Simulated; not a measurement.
# Scatterers in a linear Pt chain, part 2 of 5

Aim: how strongly do single defects scatter electrons in this chain?

DFT PBE, plane waves, PAW; relaxation of a chain's period (the session's first sound run).

So far. Step 2 (Relaxation of atoms and period): The cell's length comes to 2.352 Å with no moment.

### 3. The wire at its relaxed period

This step: DFT PBE, plane waves, PAW; channels and complex bands of a perfect chain.

At the relaxed period the Bloch states of the perfect chain are found at each energy: those that move forward count the open channels, and those that decay describe how a disturbance dies away inside the wire itself. An energy step of 0.035 eV is under the 0.039 eV that the program asks for its thermal average at 300 K.

input.yaml

```yaml
crystal:
  lattice:
    - [7.5, 0.0, 0.0]
    - [0.0, 7.5, 0.0]
    - [0.0, 0.0, 2.3515161833]
  atoms:
    - { symbol: Pt, position: [0.5, 0.5, 0.0] }
kpoints:
  mp_grid: { grid: [1, 1, 35] }
scf:
  occupations: { method: fermi_dirac, width: 0.05 }
hamiltonian:
  xc: pbe
output:
  transmission:
    e_range: [-2, 2]
    de: 0.035
    kmesh: [1, 1]
    reduced_basis: true
    leads: [[0, 0]]
```

The run is started by

```console
> dft run input.yaml --threads 4 --pin off --max-ram 8192MiB --backend cpu --events-out ev --progress --plain --runs-dir out
```

Numbers of over 12 decimals in the logs are rounded to 6 here.

Output:

```text
[...]
Crystal: 1 atoms, lattice volume = 132.273 Å³
Basis set: ecut = 420 eV, 2583 PW (Γ)
Bands: 13, of which v1, the nominal top of the filled ones, is band 9 counted from 1 (8 counted from 0)
Symmetry: 16 space group operations
[...]
k-points: 18 of 35
[...]
SCF iter   1: F=—  HF=-12520.418132 eV  |F-HF|=—  |Δ(HF+E_count)|=         —  Δρ=6.11e-3  dr2=2.49e-2  ethr=1.77e-3  ⟨swp⟩=5.9  Hψ=1342  notcnv=0
[...]
SCF iter   6: F=-12520.422382 eV  HF=-12520.422382 eV  |F-HF|=4.74e-9  |Δ(HF+E_count)|=   2.02e-7  Δρ=2.83e-6  dr2=1.14e-8  ethr=5.56e-10  ⟨swp⟩=3.6  Hψ=888  notcnv=0
SCF 1 converged in 6 iterations: F = -12520.422382 eV  dr2 = 1.14e-8
[...]
transmission: 3 of 18 steps passed
transmission: 6 of 18 steps passed
[...]
transmission: 18 of 18 steps passed
SCF converged after 6 iterations
Free energy (F): -12520.422382 eV
[...]
Internal energy: -12520.413463 eV  (E = F + TS)
E sigma→0 (E₀):  -12520.417922 eV
Entropy (-TS):   -0.008919 eV (-8.919 meV/atom)
Fermi energy:    -2.840839 eV
[...]
--- Band table (eV; the first three rows and the last of 18) ---
  k-point 0: bands = [... 5 lower, -4.5981, -4.4214, -4.4169, -1.9182, -1.9182, 0.7722, 0.7722, 2.7580]
  k-point 1: bands = [... 5 lower, -4.5822, -4.4132, -4.4087, -2.0100, -2.0100, 0.8471, 0.8471, 2.7793]
  k-point 2: bands = [... 5 lower, -4.5347, -4.3887, -4.3844, -2.2584, -2.2584, 1.0470, 1.0470, 2.8434]
  k-point 17: bands = [... 5 lower, -6.9698, -3.2877, -3.2868, -2.4869, 2.2821, 6.5240, 7.5659, 7.5659]
--- Transmission ---
  basis      : 497 plane waves across, 3 finite elements along
  points     : 1, standing for a mesh of 1 x 1
  filling    : by the input's occupations and mesh, since the crystals that have channels conduct as metals do. If one of these is a semiconductor, that mesh has misplaced its level
  energies   : 115 from -2.000000 to 1.990000 eV about the Fermi level, 0.035000 eV apart; the leads are filled to 0.000000 eV, and channels, transmission and decay are at -0.005000 eV
  crystal 0  : Pt1, at the sites [0, 0], period 2.3515 Å: whole cells are its period
    offset         : up to 0.0000 Å between an atom of the period and one for which it stands
    filled         : 24.9 meV under the level at which it is neutral
    channels       : 4.000000e0 a spin
    conductance    : 5.5098e14 S/m² at 300 K; may be off by some 0.0 % by where its bands' edges are placed, 0.0 % from the distance to neutral
```

Run time: 8 s. Hardware: 4 threads of Arm Neoverse V1, shared host; peak memory 0.41 GiB.

Numbers from this step:

- energy at zero smearing: -12520.4179 eV
- channels at the energy nearest the Fermi level, one spin: 4
- conductance of the lead as this run defines it: 4.000 G₀
- band gap: 0 eV

Open channels of the lead, one spin against energy, zero at the Fermi level:

| energy (eV) | open channels of the lead, one spin |
| --- | --- |
| -2.00 | 3 |
| -1.90 | 3 |
| -1.79 | 3 |
| -1.69 | 4 |
| -1.58 | 5 |
| -1.48 | 6 |
| -1.37 | 6 |
| -1.23 | 6 |
| -1.12 | 6 |
| -1.02 | 6 |
| -0.92 | 6 |
| -0.81 | 6 |
| -0.70 | 6 |
| -0.60 | 6 |
| -0.49 | 6 |
| -0.39 | 4 |
| -0.28 | 4 |
| -0.18 | 4 |
| -0.07 | 4 |
| -0.01 | 4 |
| 0.07 | 4 |
| 0.17 | 4 |
| 0.28 | 4 |
| 0.38 | 3 |
| 0.48 | 3 |
| 0.59 | 3 |
| 0.69 | 3 |
| 0.80 | 3 |
| 0.91 | 3 |
| 1.01 | 1 |
| 1.11 | 1 |
| 1.22 | 1 |
| 1.36 | 1 |
| 1.47 | 1 |
| 1.57 | 1 |
| 1.68 | 1 |
| 1.78 | 1 |
| 1.89 | 1 |
| 1.99 | 1 |

The slowest values at each energy, most degenerate partners merged, listed up to 1.5 1/Å. Im kz of the slowest decaying states against energy, zero at the Fermi level:

| energy (eV) | decay 1 (Å⁻¹) | decay 2 (Å⁻¹) | decay 3 (Å⁻¹) | decay 4 (Å⁻¹) |
| --- | --- | --- | --- | --- |
| -2.0000 | 0.297 | 0.522 | 0.526 | 1.42 |
| -1.7550 | 0.345 | 0.350 | 1.40 | 1.41 |
| -1.5100 | 1.38 | 1.39 | - | - |
| -1.2650 | 1.35 | 1.36 | - | - |
| -0.9850 | 1.33 | 1.33 | 1.48 | - |
| -0.7400 | 1.30 | 1.31 | 1.46 | - |
| -0.4950 | 1.28 | 1.28 | 1.44 | - |
| -0.2500 | 0.321 | 0.321 | 1.26 | 1.26 |
| -0.0050 | 0.465 | 0.465 | 1.23 | 1.23 |
| 0.2400 | 0.561 | 0.561 | 1.20 | 1.21 |
| 0.4850 | 0.151 | 0.633 | 0.633 | 1.18 |
| 0.7650 | 0.268 | 0.698 | 0.698 | 1.14 |
| 1.0100 | 0.0724 | 0.335 | 0.745 | 0.745 |
| 1.2550 | 0.135 | 0.387 | 0.784 | 0.784 |
| 1.5000 | 0.170 | 0.429 | 0.818 | 0.818 |
| 1.7450 | 0.192 | 0.464 | 0.848 | 0.848 |

By hand: the program gives 5.5098 × 10^14 S/m² over the cell's cross-section of 56.25 Å² = 5.625 × 10^-19 m², so one cell conducts 3.099 × 10^-4 S. Divided by G0 = 2e²/h = 7.748 × 10^-5 S this is 4.00 G0, a resistance of 3.23 kΩ.

At the computed energy nearest the Fermi level there are 4 channels a spin, and the thermal average gives 4.00 G₀.

### 4. Relaxation of the scattering region

This step: DFT PBE, plane waves, PAW; relaxation of a junction in a chain, ends held.

System of this step: linear Pt chain, two Pt replaced by Pb, 3 periods apart. The cell holds 13 atoms: 11 Pt and 2 Pb. Its edges and angles: a = 7.500 Å, b = 7.500 Å, c = 30.930 Å, α = 90.0°, β = 90.0°, γ = 90.0°. Regions: held atoms, 8 atoms (8 Pt); free atoms, 5 atoms (3 Pt and 2 Pb). Vacuum lies along a and b. The structure's axis is c.

5 atoms at the defect are free to relax, while 8 stay where the perfect chain has them, so that the ends still repeat as a lead.

input.yaml

```yaml
crystal:
  lattice:
    - [7.5, 0.0, 0.0]
    - [0.0, 7.5, 0.0]
    - [0.0, 0.0, 30.9297103835]
  atoms:
    - { symbol: Pt, position: [0.5, 0.5, 0.0] }
    - { symbol: Pt, position: [0.5, 0.5, 0.076027747] }
    - { symbol: Pt, position: [0.5, 0.5, 0.152055493] }
    - { symbol: Pt, position: [0.5, 0.5, 0.22808324] }
    - { symbol: Pt, position: [0.5, 0.5, 0.304110986] }
    - { symbol: Pb, position: [0.5, 0.5, 0.383048557] }
    - { symbol: Pt, position: [0.5, 0.5, 0.461986127] }
    - { symbol: Pt, position: [0.5, 0.5, 0.538013873] }
    - { symbol: Pb, position: [0.5, 0.5, 0.616951443] }
    - { symbol: Pt, position: [0.5, 0.5, 0.695889014] }
    - { symbol: Pt, position: [0.5, 0.5, 0.77191676] }
    - { symbol: Pt, position: [0.5, 0.5, 0.847944507] }
    - { symbol: Pt, position: [0.5, 0.5, 0.923972253] }
kpoints:
  mp_grid: { grid: [1, 1, 2] }
scf:
  occupations: { method: fermi_dirac, width: 0.05 }
hamiltonian:
  xc: pbe
relax:
  constraints: [{ sites: [0, 1, 2, 3, 9, 10, 11, 12] }]
  f_tol: 0.03
  max_steps: 40
```

Output:

```text
Warning: crystal.symmetry: narrowed to the stabiliser of the relax constraints — unitary ops 16 → 8; lowered at sites 4, 9 (the operations that carried what is held of a site onto what its image site leaves free; the constrained walk keeps no symmetry that its constraints do not admit)
[...]
Crystal: 13 atoms, lattice volume = 1739.796 Å³
Basis set: ecut = 420 eV, 34079 PW (Γ), exchange–correlation on 108×108×432 points (8 copies of the dense FFT grid, shifted against one another)
Bands: 136, of which v1, the nominal top of the filled ones, is band 113 counted from 1 (112 counted from 0)
Symmetry: 8 space group operations
k-points: 2
[...]
SCF iter   1: F=—  HF=-161536.238577 eV  |F-HF|=—  |Δ(HF+E_count)|=         —  Δρ=7.81e-3  dr2=1.63e0  ethr=1.77e-3  ⟨swp⟩=7.5  Hψ=1157  notcnv=0  defer=3
[...]
SCF iter  11: F=-161536.093254 eV  HF=-161536.093262 eV  |F-HF|=8.84e-6  |Δ(HF+E_count)|=   2.02e-6  Δρ=1.42e-5  dr2=1.01e-5  ethr=9.96e-9  ⟨swp⟩=4.0  Hψ=741  notcnv=0
SCF 1 converged in 11 iterations: F = -161536.093254 eV  dr2 = 1.01e-5
[...]
relax step   1: F+E_penalty+E_count = -161536.09325365 eV  Δ(F+E_penalty+E_count) = +0.000e0 eV  max|allowed force component| = 7.365e-1 eV/Å  Δτ_max = 0.0000 Å  (11 SCF iters, dr2 threshold 2.25e-5 eV, accepted)
[...]
SCF iter   8: F=-161536.107518 eV  HF=-161536.107537 eV  |F-HF|=1.85e-5  |Δ(HF+E_count)|=   4.23e-6  Δρ=1.92e-5  dr2=1.94e-5  ethr=1.50e-8  ⟨swp⟩=3.0  Hψ=785  notcnv=0
SCF 2 converged in 8 iterations: F = -161536.107518 eV  dr2 = 1.94e-5
[...]
relax step   2: F+E_penalty+E_count = -161536.10751802 eV  Δ(F+E_penalty+E_count) = -1.426e-2 eV  max|allowed force component| = 3.587e-1 eV/Å  Δτ_max = 0.0370 Å  (8 SCF iters, dr2 threshold 3.39e-5 eV, accepted)
SCF iter   1: F=—  HF=-161536.114895 eV  |F-HF|=—  |Δ(HF+E_count)|=         —  Δρ=7.33e-4  dr2=3.65e-2  ethr=1.28e-4  ⟨swp⟩=4.0  Hψ=494  notcnv=0  defer=23
[...]
SCF iter   8: F=-161536.112495 eV  HF=-161536.112497 eV  |F-HF|=1.87e-6  |Δ(HF+E_count)|=   1.83e-7  Δρ=5.75e-6  dr2=1.80e-6  ethr=3.56e-9  ⟨swp⟩=4.0  Hψ=695  notcnv=0
SCF 3 converged in 8 iterations: F = -161536.112495 eV  dr2 = 1.80e-6
[...]
relax step   3: F+E_penalty+E_count = -161536.11249528 eV  Δ(F+E_penalty+E_count) = -4.977e-3 eV  max|allowed force component| = 2.195e-2 eV/Å  Δτ_max = 0.0127 Å  (8 SCF iters, dr2 threshold 8.04e-6 eV, accepted)
[...]
SCF iter   5: F=-161536.112497 eV  HF=-161536.112497 eV  |F-HF|=2.44e-8  |Δ(HF+E_count)|=   2.07e-9  Δρ=6.72e-7  dr2=3.42e-8  ethr=4.42e-11  ⟨swp⟩=4.0  Hψ=767  notcnv=0
SCF 4 converged in 5 iterations: F = -161536.112497 eV  dr2 = 3.42e-8
relax step   4: F+E_penalty+E_count = -161536.11249686 eV  Δ(F+E_penalty+E_count) = -1.579e-6 eV  max|allowed force component| = 2.199e-2 eV/Å  Δτ_max = 0.0000 Å  (5 SCF iters, accepted)
SCF converged after 5 iterations
Free energy (F): -161536.112497 eV
[...]
Internal energy: -161535.882115 eV  (E = F + TS)
E sigma→0 (E₀):  -161535.997306 eV
Entropy (-TS):   -0.230382 eV (-17.722 meV/atom)
Fermi energy:    -2.397740 eV
[...]
--- Forces (eV/Å), atoms counted from 1 ---
  atom   1  Pt     0.00000000     0.00000000    -0.00604783
  atom   2  Pt    -0.00000000     0.00000000     0.21541037
  atom   3  Pt     0.00000000     0.00000000    -0.17340249
  atom   4  Pt    -0.00000000     0.00000000    -1.39984819
  atom   5  Pt    -0.00000000     0.00000000    -0.00170936
  atom   6  Pb    -0.00000000     0.00000000     0.01938172
  atom   7  Pt     0.00000000     0.00000000     0.01003468
  atom   8  Pt     0.00000000     0.00000000    -0.01153555
  atom   9  Pb     0.00000000     0.00000000    -0.02199129
  atom  10  Pt     0.00000000     0.00000000     0.38844511
  atom  11  Pt     0.00000000     0.00000000     1.02352303
  atom  12  Pt    -0.00000000     0.00000000     0.18023176
  atom  13  Pt     0.00000000     0.00000000    -0.22250369
  max |Σ_I F_I| component: 1.17e-5 eV/Å
--- Relaxed structure (4 steps of the walk, 4 accepted, 0 SCFs on fresh bases) ---
  F+E_penalty+E_count = -161536.11249686 eV   max|allowed force component| = 2.199e-2 eV/Å
  atoms:
    - { symbol: Pt, position: [0.5, 0.5, 0.0] }
    - { symbol: Pt, position: [0.5, 0.5, 0.076027747] }
    - { symbol: Pt, position: [0.5, 0.5, 0.152055493] }
    - { symbol: Pt, position: [0.5, 0.5, 0.228083] }
    - { symbol: Pt, position: [0.5, 0.5, 0.303388] }
    - { symbol: Pb, position: [0.5, 0.5, 0.382798] }
    - { symbol: Pt, position: [0.5, 0.5, 0.461107] }
    - { symbol: Pt, position: [0.5, 0.5, 0.538261] }
    - { symbol: Pb, position: [0.5, 0.5, 0.616588] }
    - { symbol: Pt, position: [0.5, 0.5, 0.695889] }
    - { symbol: Pt, position: [0.5, 0.5, 0.771917] }
    - { symbol: Pt, position: [0.5, 0.5, 0.847944507] }
    - { symbol: Pt, position: [0.5, 0.5, 0.923972253] }
```

Run time: 29 s. Hardware: 4 threads; peak memory 2.4 GiB; 1.9 min of CPU time.

The steps of the relaxation:

| step | energy less that of the first step (eV) | largest force component (eV/Å) |
| --- | --- | --- |
| 1 | 0.0000 | 0.7365 |
| 2 | -0.0143 | 0.3587 |
| 3 | -0.0192 | 0.0219 |
| 4 | -0.0192 | 0.0220 |

The atoms that moved most (Å):

| atom | dx | dy | dz | length |
| --- | --- | --- | --- | --- |
| Pt7 | 0.000 | 0.000 | -0.027 | 0.027 |
| Pt5 | 0.000 | 0.000 | -0.022 | 0.022 |
| Pb9 | 0.000 | 0.000 | -0.011 | 0.011 |
| Pb6 | 0.000 | 0.000 | -0.008 | 0.008 |
| Pt8 | 0.000 | 0.000 | 0.008 | 0.008 |

This step gave:

| Item | Value |
| --- | --- |
| energy at zero smearing | -161535.9973 eV |

The largest force component on a free atom ends at 0.022 eV/Å, under the limit of 0.03. The first Pb ends nearest to Pt at 2.42 Å and Pt at 2.46 Å.

(Part 2 of 5 ends here.)

[Logs are printed without paths, hosts, clocks, repeated set-up lines and the standing remarks that a program may print on its own settings, such as how far it seeks lower states.]

[Hosts, paths, dates, database ids (printed as entryN), source tags and the programs' standing remarks are cut or masked in the printed files.]
